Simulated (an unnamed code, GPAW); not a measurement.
# 2H-TiCl2 bilayer, 3R (AB): converging a work function

Wanted: a convergence study on the slab 2H-TiCl2 bilayer, 3R (AB). Where a layer proves gapped, the work function hangs on where the smearing puts the Fermi level, and the band edges take its place.

Calculated with GPAW 26.7.0 and the unnamed code; unnamed-code plane waves; layer without images along its normal, relaxation of atoms and in-plane cell, with D3(BJ) dispersion, in the first sound run; inputs show where later runs differ.

## 1. The structure

The cell holds 6 atoms: 4 Cl and 2 Ti. Its edges and angles: a = 3.377 Å, b = 3.377 Å, c = 27.737 Å, α = 90.0°, β = 90.0°, γ = 120.0°. Regions: layer 1: 2H-TiCl2, 3 atoms (2 Cl and 1 Ti); layer 2: 2H-TiCl2, 3 atoms (2 Cl and 1 Ti). Vacuum lies along c.

## 2. Relaxing the atoms

Forces are removed first; all later runs use this geometry.

The input, input.yaml:

```yaml
crystal:
  lattice:
    - [3.37656, 0.0, 0.0]
    - [-1.68828, 2.9241867374, 0.0]
    - [0.0, 0.0, 27.7371249044]
  atoms:
    - { symbol: Cl, position: [0.3333333333, 0.6666666667, 0.3244748701] }
    - { symbol: Ti, position: [0.0, 0.0, 0.3842965434] }
    - { symbol: Cl, position: [0.3333333333, 0.6666666667, 0.4441182168] }
    - { symbol: Cl, position: [0.6666666667, 0.3333333333, 0.5558817832] }
    - { symbol: Ti, position: [0.3333333333, 0.6666666667, 0.6157034566] }
    - { symbol: Cl, position: [0.6666666667, 0.3333333333, 0.6755251299] }
  periodic: [true, true, false]
kpoints:
  mp_grid: { grid: [9, 9, 1] }
hamiltonian:
  xc: pbe
  dispersion: d3bj
scf:
  occupations: { method: fermi_dirac, width: 0.05 }
relax:
  f_tol: 0.01
  max_steps: 90
  cell: {}
```

Command:

```bash
$ dft run input.yaml --threads 4 --pin off --max-ram 8192MiB --backend cpu --events-out ev --progress --plain --runs-dir out
```

Numbers of over 12 decimals in the logs are rounded to 6 here.

The program printed:

```text
Warning: crystal.periodic: the lattice vector that does not repeat stood 0.000° off the slab's normal, 27.737 Å along it as the deck builds it. The run solves the slab on a vector along the normal, 43.274 Å long, with every atom where it was (on the deck's vector they left 18.00 Å outside them, and the widest stretch free of ions among them is 3.10 Å). A fractional position that the run reports is one of the run's ce [...]
crystal.periodic: the lattice vector that does not repeat stood 0.000° off the slab's normal, 27.737 Å along it as the deck builds it. The run solves the slab on a vector along the normal, 43.274 Å long, with every atom where it was (on the deck's vector they left 18.00 Å outside them, and the widest stretch free of ions among them is 3.10 Å). A fractional position that the run reports is one of the run's cell, which [...]
Engine: dft, x86_64-unknown-linux-gnu
Pseudopotentials: kind: paw
Pseudopotential: Cl, paw, valence charge 7, recommended cutoff 420 eV (normal), Cl.paw
Pseudopotential: Ti, paw, valence charge 12, recommended cutoff 420 eV (normal), Ti.paw
Functional definition: PBE
  parameter kappa = 0.804
  parameter beta = 0.066725
  exchange = pbe_x(kappa = kappa, mu = beta*pi^2/3)
  correlation = pbe_c(beta = beta)
Crystal: 6 atoms, lattice volume = 427.277 Å³
Basis set: ecut = 420 eV, 8401 PW (Γ), exchange–correlation on 48×48×600 points (8 copies of the dense FFT grid, shifted against one another)
Bands: 32, of which v1, the nominal top of the filled ones, is band 26 counted from 1 (25 counted from 0)
Symmetry: 6 space group operations
Space group: P3m1 (ITA 156), of the structure as read, at distance tolerance 7.5e-5 Å
k-points: 12 of 81 (time reversal used)
Non-local potential: Cl, projectors of the file, l = 0: 2, l = 1: 2, l = 2: 2
Non-local potential: Ti, projectors of the file, l = 0: 3, l = 1: 2, l = 2: 3, l = 3: 1
PAW form: soft (Blöchl's): semilocal exchange-correlation on the pseudo side does not see the compensation charge
PAW one-centre angular grid: Cl, 110 points (default); XC on 64 Gauss nodes
PAW one-centre angular grid: Ti, 590 points (default); XC on 64 Gauss nodes
Initial density: superposition of atomic densities (neutral atoms: chi_scale 0, normalization atom), corrected by the library's trained network
Initial wavefunctions: pseudopotential atomic-orbital guess
Functional: x = pbe(κ = 0.804, μ = 0.219515), c = pbe(β = 0.066725)
SCF iter   1: F=—  HF=-9327.695775 eV  |F-HF|=—  |Δ(HF+E_count)|=         —  Δρ=2.23e-3  dr2=2.17e-2  ethr=1.77e-3  ⟨swp⟩=12.1  Hψ=2401  notcnv=0
preconditioner: auto → Resta (q_TF=auto, 1.921 Å⁻¹)  ε∞=2.7  [insulator: Δε(μ)=0.724 eV  Ē_g=8.381 eV  σ=0.050 eV  W_gap=1.00  n_scr=26 (ndim 8)  ℏωp=10.8 eV  f_vac=0.695  D(μ)=0.01/eV (n_scr^D=0)  ε∞_Penn≈2.7  vacuum switching on, ρ_ref=5.1e-3 e/Å³]
SCF iter   2: F=—  HF=-9327.698736 eV  |F-HF|=—  |Δ(HF+E_count)|=   2.96e-3  Δρ=1.23e-3  dr2=3.99e-3  ethr=4.18e-5  ⟨swp⟩=3.2  Hψ=976  notcnv=0
SCF iter   3: F=—  HF=-9327.700491 eV  |F-HF|=—  |Δ(HF+E_count)|=   1.76e-3  Δρ=6.45e-4  dr2=1.97e-3  ethr=7.68e-6  ⟨swp⟩=2.7  Hψ=824  notcnv=0
SCF iter   4: F=—  HF=-9327.700875 eV  |F-HF|=—  |Δ(HF+E_count)|=   3.83e-4  Δρ=1.81e-4  dr2=1.08e-4  ethr=3.79e-6  ⟨swp⟩=3.0  Hψ=698  notcnv=0
SCF iter   5: F=—  HF=-9327.700953 eV  |F-HF|=—  |Δ(HF+E_count)|=   7.76e-5  Δρ=3.53e-5  dr2=8.05e-6  ethr=2.07e-7  ⟨swp⟩=2.8  Hψ=783  notcnv=0
SCF iter   6: F=—  HF=-9327.700783 eV  |F-HF|=—  |Δ(HF+E_count)|=   1.69e-4  Δρ=1.57e-5  dr2=1.83e-6  ethr=1.55e-8  ⟨swp⟩=3.1  Hψ=707  notcnv=0
SCF iter   7: F=—  HF=-9327.700784 eV  |F-HF|=—  |Δ(HF+E_count)|=   7.59e-7  Δρ=6.65e-6  dr2=1.59e-7  ethr=3.53e-9  ⟨swp⟩=3.0  Hψ=778  notcnv=0
SCF iter   8: F=-9327.700784 eV  HF=-9327.700784 eV  |F-HF|=7.69e-9  |Δ(HF+E_count)|=   1.78e-7  Δρ=2.62e-6  dr2=2.45e-8  ethr=1.92e-10  ⟨swp⟩=6.3  Hψ=1648  notcnv=0
SCF 1 converged in 8 iterations: F = -9327.700784 eV  dr2 = 2.45e-8
  greatest PAW one-centre occupation: 0.999 electrons in one spin orbital (limit 2), on the Ti atom at site 4 (counted from 0), in its partial waves of l = 0
relax step   1: F+E_penalty+E_count = -9327.70078428 eV  Δ(F+E_penalty+E_count) = +0.000e0 eV  max|allowed force component| = 9.872e-1 eV/Å  Δτ_max = 0.0000 Å  P = -10.083 N/m  Ω = 427.277 Å³  fix = [c, alpha, beta]  reactions: c -0.000 N/m  (8 SCF iters, dr2 threshold 1.00e-7 eV, accepted)
Crystal: 6 atoms, lattice volume = 398.247 Å³
Basis set: ecut = 420 eV, 7933 PW (Γ), exchange–correlation on 48×48×600 points (8 copies of the dense FFT grid, shifted against one another)
Initial density: handed on by an earlier stage of this run
Initial wavefunctions: those handed on with the density
iter 1 solved again at ethr=1.04e-3 eV; its pass at ethr=3.10e-3 eV (dr2=5.40e-1 eV) is discarded
SCF iter   1: F=—  HF=-9328.229303 eV  |F-HF|=—  |Δ(HF+E_count)|=         —  Δρ=6.67e-3  dr2=5.49e-1  ethr=1.04e-3  ⟨swp⟩=1.6  Hψ=2785  notcnv=0
preconditioner: auto → Resta (q_TF=auto, 1.943 Å⁻¹)  ε∞=2.6  [insulator: Δε(μ)=0.956 eV  Ē_g=8.829 eV  σ=0.050 eV  W_gap=1.00  n_scr=26 (ndim 8)  ℏωp=11.2 eV  f_vac=0.702  D(μ)=0.00/eV (n_scr^D=0)  ε∞_Penn≈2.6  vacuum switching on, ρ_ref=5.7e-3 e/Å³]
SCF iter   2: F=—  HF=-9328.158662 eV  |F-HF|=—  |Δ(HF+E_count)|=   7.06e-2  Δρ=5.10e-3  dr2=1.33e-1  ethr=1.04e-3  ⟨swp⟩=3.5  Hψ=737  notcnv=0
SCF iter   3: F=—  HF=-9328.131378 eV  |F-HF|=—  |Δ(HF+E_count)|=   2.73e-2  Δρ=1.54e-3  dr2=8.41e-3  ethr=2.56e-4  ⟨swp⟩=3.8  Hψ=853  notcnv=0
SCF iter   4: F=—  HF=-9328.131095 eV  |F-HF|=—  |Δ(HF+E_count)|=   2.83e-4  Δρ=4.84e-4  dr2=9.18e-4  ethr=1.62e-5  ⟨swp⟩=3.0  Hψ=807  notcnv=0
SCF iter   5: F=—  HF=-9328.131146 eV  |F-HF|=—  |Δ(HF+E_count)|=   5.06e-5  Δρ=1.10e-4  dr2=7.00e-5  ethr=1.77e-6  ⟨swp⟩=3.1  Hψ=665  notcnv=0
SCF iter   6: F=—  HF=-9328.130975 eV  |F-HF|=—  |Δ(HF+E_count)|=   1.70e-4  Δρ=4.16e-5  dr2=1.74e-5  ethr=1.35e-7  ⟨swp⟩=3.2  Hψ=773  notcnv=0
SCF iter   7: F=—  HF=-9328.130975 eV  |F-HF|=—  |Δ(HF+E_count)|=   3.56e-7  Δρ=1.76e-5  dr2=8.21e-7  ethr=3.35e-8  ⟨swp⟩=2.8  Hψ=647  notcnv=0
SCF iter   8: F=-9328.130976 eV  HF=-9328.130976 eV  |F-HF|=8.06e-8  |Δ(HF+E_count)|=   6.88e-7  Δρ=4.33e-6  dr2=1.17e-7  ethr=1.15e-9  ⟨swp⟩=6.2  Hψ=1708  notcnv=0
SCF 2 converged in 8 iterations: F = -9328.130976 eV  dr2 = 1.17e-7
relax step   2: F+E_penalty+E_count = -9328.13097560 eV  Δ(F+E_penalty+E_count) = -4.302e-1 eV  max|allowed force component| = 9.837e-2 eV/Å  Δτ_max = 0.1293 Å  P = -1.322 N/m  Ω = 398.247 Å³  energy of the carried Pulay correction = +3.312e-4 eV  fix = [c, alpha, beta]  reactions: c -0.000 N/m  (8 SCF iters, dr2 threshold 6.00e-7 eV, accepted)
Crystal: 6 atoms, lattice volume = 387.806 Å³
Basis set: ecut = 420 eV, 7705 PW (Γ), exchange–correlation on 48×48×600 points (8 copies of the dense FFT grid, shifted against one another)
iter 1 solved again at ethr=2.41e-4 eV; its pass at ethr=3.10e-3 eV (dr2=1.26e-1 eV) is discarded
SCF iter   1: F=—  HF=-9328.103691 eV  |F-HF|=—  |Δ(HF+E_count)|=         —  Δρ=8.35e-3  dr2=1.29e-1  ethr=2.41e-4  ⟨swp⟩=2.0  Hψ=2860  notcnv=0
preconditioner: auto → Resta (q_TF=auto, 1.952 Å⁻¹)  ε∞=2.5  [insulator: Δε(μ)=0.828 eV  Ē_g=9.118 eV  σ=0.050 eV  W_gap=1.00  n_scr=26 (ndim 8)  ℏωp=11.3 eV  f_vac=0.708  D(μ)=0.00/eV (n_scr^D=0)  ε∞_Penn≈2.5  vacuum switching on, ρ_ref=6.0e-3 e/Å³]
SCF iter   2: F=—  HF=-9328.114008 eV  |F-HF|=—  |Δ(HF+E_count)|=   1.03e-2  Δρ=4.16e-3  dr2=2.52e-2  ethr=2.41e-4  ⟨swp⟩=2.6  Hψ=585  notcnv=0
SCF iter   3: F=—  HF=-9328.121208 eV  |F-HF|=—  |Δ(HF+E_count)|=   7.20e-3  Δρ=2.03e-3  dr2=6.79e-3  ethr=4.85e-5  ⟨swp⟩=2.2  Hψ=787  notcnv=0
SCF iter   4: F=—  HF=-9328.123576 eV  |F-HF|=—  |Δ(HF+E_count)|=   2.37e-3  Δρ=2.82e-4  dr2=1.98e-4  ethr=1.31e-5  ⟨swp⟩=3.2  Hψ=726  notcnv=0
SCF iter   5: F=—  HF=-9328.123460 eV  |F-HF|=—  |Δ(HF+E_count)|=   1.16e-4  Δρ=7.87e-5  dr2=2.39e-5  ethr=3.82e-7  ⟨swp⟩=3.0  Hψ=850  notcnv=0
SCF iter   6: F=—  HF=-9328.123469 eV  |F-HF|=—  |Δ(HF+E_count)|=   8.67e-6  Δρ=5.66e-5  dr2=2.45e-5  ethr=4.59e-8  ⟨swp⟩=3.0  Hψ=816  notcnv=0
SCF iter   7: F=—  HF=-9328.123465 eV  |F-HF|=—  |Δ(HF+E_count)|=   3.29e-6  Δρ=1.25e-5  dr2=7.59e-7  ethr=4.59e-8  ⟨swp⟩=2.7  Hψ=594  notcnv=0
SCF iter   8: F=-9328.123466 eV  HF=-9328.123466 eV  |F-HF|=2.10e-8  |Δ(HF+E_count)|=   5.07e-7  Δρ=4.16e-6  dr2=5.71e-8  ethr=1.15e-9  ⟨swp⟩=6.4  Hψ=1745  notcnv=0
SCF 3 converged in 8 iterations: F = -9328.123466 eV  dr2 = 5.71e-8
relax step   3: F+E_penalty+E_count = -9328.12346600 eV  Δ(F+E_penalty+E_count) = +7.510e-3 eV  max|allowed force component| = 1.974e-1 eV/Å  Δτ_max = 0.1685 Å  P = +1.187 N/m  Ω = 387.806 Å³  energy of the carried Pulay correction = +4.561e-4 eV  fix = [c, alpha, beta]  (8 SCF iters, dr2 threshold 6.00e-7 eV, rejected (line search))
[...]
relax step   4: F+E_penalty+E_count = -9328.13912744 eV  Δ(F+E_penalty+E_count) = -8.152e-3 eV  max|allowed force component| = 2.063e-2 eV/Å  Δτ_max = 0.0218 Å  P = +0.283 N/m  Ω = 391.398 Å³  energy of the carried Pulay correction = +4.128e-4 eV  fix = [c, alpha, beta]  reactions: c +0.000 N/m  (12 SCF iters, accepted)
[...]
relax step   5: F+E_penalty+E_count = -9328.14039221 eV  Δ(F+E_penalty+E_count) = -1.265e-3 eV  max|allowed force component| = 6.850e-3 eV/Å  Δτ_max = 0.0326 Å  P = -0.027 N/m  Ω = 392.647 Å³  energy of the carried Pulay correction = +3.978e-4 eV  fix = [c, alpha, beta]  reactions: c -0.000 N/m  (7 SCF iters, dr2 threshold 5.15e-8 eV, accepted)
[...]
relax step   6: F+E_penalty+E_count = -9328.14050032 eV  Δ(F+E_penalty+E_count) = -1.081e-4 eV  max|allowed force component| = 1.545e-3 eV/Å  Δτ_max = 0.0147 Å  P = +0.011 N/m  Ω = 392.555 Å³  energy of the carried Pulay correction = +3.989e-4 eV  fix = [c, alpha, beta]  reactions: c +0.000 N/m  (10 SCF iters, accepted)
Initial wavefunctions: pseudopotential atomic-orbital guess (no wavefunctions were taken with the density)
iter 1 solved again at ethr=2.57e-7 eV; its pass at ethr=3.10e-3 eV (dr2=1.34e-4 eV) is discarded
SCF iter   1: F=—  HF=-9328.140055 eV  |F-HF|=—  |Δ(HF+E_count)|=         —  Δρ=3.50e-5  dr2=5.97e-7  ethr=2.57e-7  ⟨swp⟩=6.1  Hψ=4191  notcnv=0
preconditioner: auto → Resta (q_TF=auto, 1.948 Å⁻¹)  ε∞=2.5  [insulator: Δε(μ)=0.844 eV  Ē_g=9.096 eV  σ=0.050 eV  W_gap=1.00  n_scr=26 (ndim 8)  ℏωp=11.2 eV  f_vac=0.703  D(μ)=0.00/eV (n_scr^D=0)  ε∞_Penn≈2.5  vacuum switching on, ρ_ref=6.0e-3 e/Å³]
SCF iter   2: F=—  HF=-9328.139886 eV  |F-HF|=—  |Δ(HF+E_count)|=   1.69e-4  Δρ=1.75e-5  dr2=1.91e-7  ethr=1.15e-9  ⟨swp⟩=3.7  Hψ=1000  notcnv=0
SCF iter   3: F=—  HF=-9328.139886 eV  |F-HF|=—  |Δ(HF+E_count)|=   2.64e-7  Δρ=5.75e-6  dr2=1.53e-7  ethr=3.68e-10  ⟨swp⟩=3.7  Hψ=810  notcnv=0
SCF iter   4: F=—  HF=-9328.139886 eV  |F-HF|=—  |Δ(HF+E_count)|=   2.10e-8  Δρ=1.63e-6  dr2=4.59e-9  ethr=2.94e-10  ⟨swp⟩=3.1  Hψ=771  notcnv=0
SCF iter   5: F=—  HF=-9328.139886 eV  |F-HF|=—  |Δ(HF+E_count)|=   1.72e-9  Δρ=4.66e-7  dr2=2.61e-10  ethr=8.83e-12  ⟨swp⟩=3.4  Hψ=800  notcnv=0
SCF iter   6: F=—  HF=-9328.139886 eV  |F-HF|=—  |Δ(HF+E_count)|=  2.58e-10  Δρ=9.73e-8  dr2=7.23e-11  ethr=1.00e-12  ⟨swp⟩=2.2  Hψ=719  notcnv=0
SCF iter   7: F=-9328.139886 eV  HF=-9328.139886 eV  |F-HF|=9.82e-11  |Δ(HF+E_count)|=  1.27e-10  Δρ=2.69e-8  dr2=7.16e-12  ethr=1.00e-12  ⟨swp⟩=8.0  Hψ=2594  notcnv=0
SCF 7 converged in 7 iterations: F = -9328.139886 eV  dr2 = 7.16e-12
relax step   7: F+E_penalty+E_count = -9328.13988608 eV  Δ(F+E_penalty+E_count) = +6.142e-4 eV  max|allowed force component| = 1.358e-3 eV/Å  Δτ_max = 0.0000 Å  P = +0.021 N/m  Ω = 392.555 Å³  fix = [c, alpha, beta]  reactions: c +0.000 N/m  stress off target by 2.12e-2 N/m on what of the cell is left free  SCF on the basis re-selected at this cell (its energy is not comparable with the rows above)  (7 SCF iters)
basis re-selected at this cell: Δ(F+E_penalty+E_count) = +6.142e-4 eV, ΔP = +0.010 N/m vs the last step (what re-selecting the basis moved, of the pressure what is left beyond the Pulay correction that the steps carried, after the strain that the cell walked since its last selection, with what the two solves' SCF thresholds leave and, on support functions, any second-order correction that the steps lacked; it is no m [...]
SCF converged after 7 iterations
Free energy (F): -9328.139886 eV
Harris-Foulkes:  -9328.139886 eV  (|F-HF|=9.82e-11)
Internal energy: -9328.139856 eV  (E = F + TS)
E sigma→0 (E₀):  -9328.139871 eV
Entropy (-TS):   -0.000030 eV (-0.005 meV/atom)
Fermi energy:    -3.799146 eV
--- Per-component energies (eV) ---
  E_band       = -1124.216712
  E_kinetic    = 1195.678946
  E_local      = -190857.834482  (includes V_loc(G=0)·N_el)
  E_nonlocal   = 131.592223
  E_hartree    = 94735.878047
  E_xc         = -626.002908
  E_vxc        = -735.765933  (∫ρ·V_xc dr)
  E_paw        = -4732.853478  (= ΣΔE_a)
  E_vpaw       = -329.644304  (= ΣTr[D̂ρ^β])
  E_aug_tail   = 0.000590  (compensation charges beyond the density's cutoff)
  E_ewald      = 90827.121434
  E_disp       = -1.720230  (pairwise vdW)
  E_smearing   = -0.000030  (= −TS)
  E_closure    = 0.000000  (closes the sum)
  Σ components = -9328.139886   (vs F -9328.139886, Δ=0.00e0)
--- Forces (eV/Å), atoms counted from 1 ---
  atom   1  Cl     0.00000000    -0.00000000    -0.00135745
  atom   2  Ti     0.00000000     0.00000000     0.00066702
  atom   3  Cl     0.00000000    -0.00000000    -0.00098597
  atom   4  Cl     0.00000000    -0.00000000     0.00133765
  atom   5  Ti     0.00000000     0.00000000    -0.00058967
  atom   6  Cl     0.00000000    -0.00000000     0.00092957
  max |Σ_I F_I| component: 1.15e-6 eV/Å
--- 2D stress c σ (N/m, compression-positive) ---
        0.021190      -0.000000       0.000000
       -0.000000       0.021190      -0.000000
        0.000000      -0.000000       0.000000
  P = ½ c Tr σ = 0.0212 N/m
--- Relaxed structure (6 steps of the walk, 5 accepted, 1 SCFs on fresh bases) ---
  F+E_penalty+E_count = -9328.13988608 eV   max|allowed force component| = 1.358e-3 eV/Å   (the final SCF, on the basis selected at the relaxed cell)
  cell:  # Å, volume = 392.5554 Å³
    - [3.236461, 0, 0]
    - [-1.618231, 2.802857, 0]
    - [0, 0, 43.274250]
  atoms:
    - { symbol: Cl, position: [0.333333, 0.666667, 0.211887] }
    - { symbol: Ti, position: [4.682529048986252e-17, 4.9343245538985595e-17, 0.248541] }
    - { symbol: Cl, position: [0.333333, 0.666667, 0.285065] }
    - { symbol: Cl, position: [0.666667, 0.333333, 0.355895] }
    - { symbol: Ti, position: [0.333333, 0.666667, 0.392420] }
    - { symbol: Cl, position: [0.666667, 0.333333, 0.429078] }
```

Wall time 18 s (4 threads of AMD EPYC 9R14 (Zen 4), shared host); peak memory 0.9 GiB; 68 s of CPU time.

This run has no spin polarisation, although Ti can carry a moment.

Relaxation path:

```csv
step,energy less that of the first step (eV),largest force component (eV/Å),volume (Å³)
1,0.0000,0.9872,427.28
2,-0.4302,0.0984,398.25
3,-0.4227,0.1974,387.81
4,-0.4383,0.0206,391.40
5,-0.4396,0.0069,392.65
6,-0.4397,0.0015,392.56
7*,-0.4391,0.0014,392.56
```

Relaxation steps marked * repeat the geometry before them on a plane-wave basis chosen anew for their cell, so energy and pressure can jump there. Relaxation step 3 was tried and not accepted.

The run keeps the 6 symmetry operations that it works with, so distortions that break them were not tested.

| cell as run | before | after | change |
| --- | --- | --- | --- |
| a (Å) | 3.377 | 3.236 | -4.1 % |
| b (Å) | 3.377 | 3.236 | -4.1 % |

The atoms that moved most (Å, along periodic axes as changes of fractional coordinates times the final cell, across vacuum about the mean position):

```
atom     dx     dy      dz  length
 Cl1  0.000  0.000   0.169   0.169
 Cl6  0.000  0.000  -0.169   0.169
 Ti5  0.000  0.000  -0.096   0.096
 Ti2  0.000  0.000   0.096   0.096
 Cl4  0.000  0.000  -0.017   0.017
 Cl3  0.000  0.000   0.017   0.017
```

Final coordinates:

```xyz
6
Lattice="3.2365 0.0000 0.0000 -1.6182 2.8029 0.0000 0.0000 0.0000 43.2742" Properties=species:S:1:pos:R:3
Cl    0.0000    1.8686    9.1692
Ti    0.0000    0.0000   10.7554
Cl    0.0000    1.8686   12.3360
Cl    1.6182    0.9343   15.4011
Ti    0.0000    1.8686   16.9817
Cl    1.6182    0.9343   18.5680
```

This step gave:

| Item | Value |
| --- | --- |
| free energy | -9328.1399 eV |
| gap by band count | 0.8437 eV |
| symmetry operations | 6 |

The relaxation lowered the energy of the cell by 0.439 eV.

[end of part 1 of 3]

[Logs are printed without paths, hosts, clocks, repeated set-up lines and the standing remarks that a program may print on its own settings, such as how far it seeks lower states.]

[Hosts, paths, dates, database ids (printed as entryN), source tags and the programs' standing remarks are cut or masked in the printed files.]
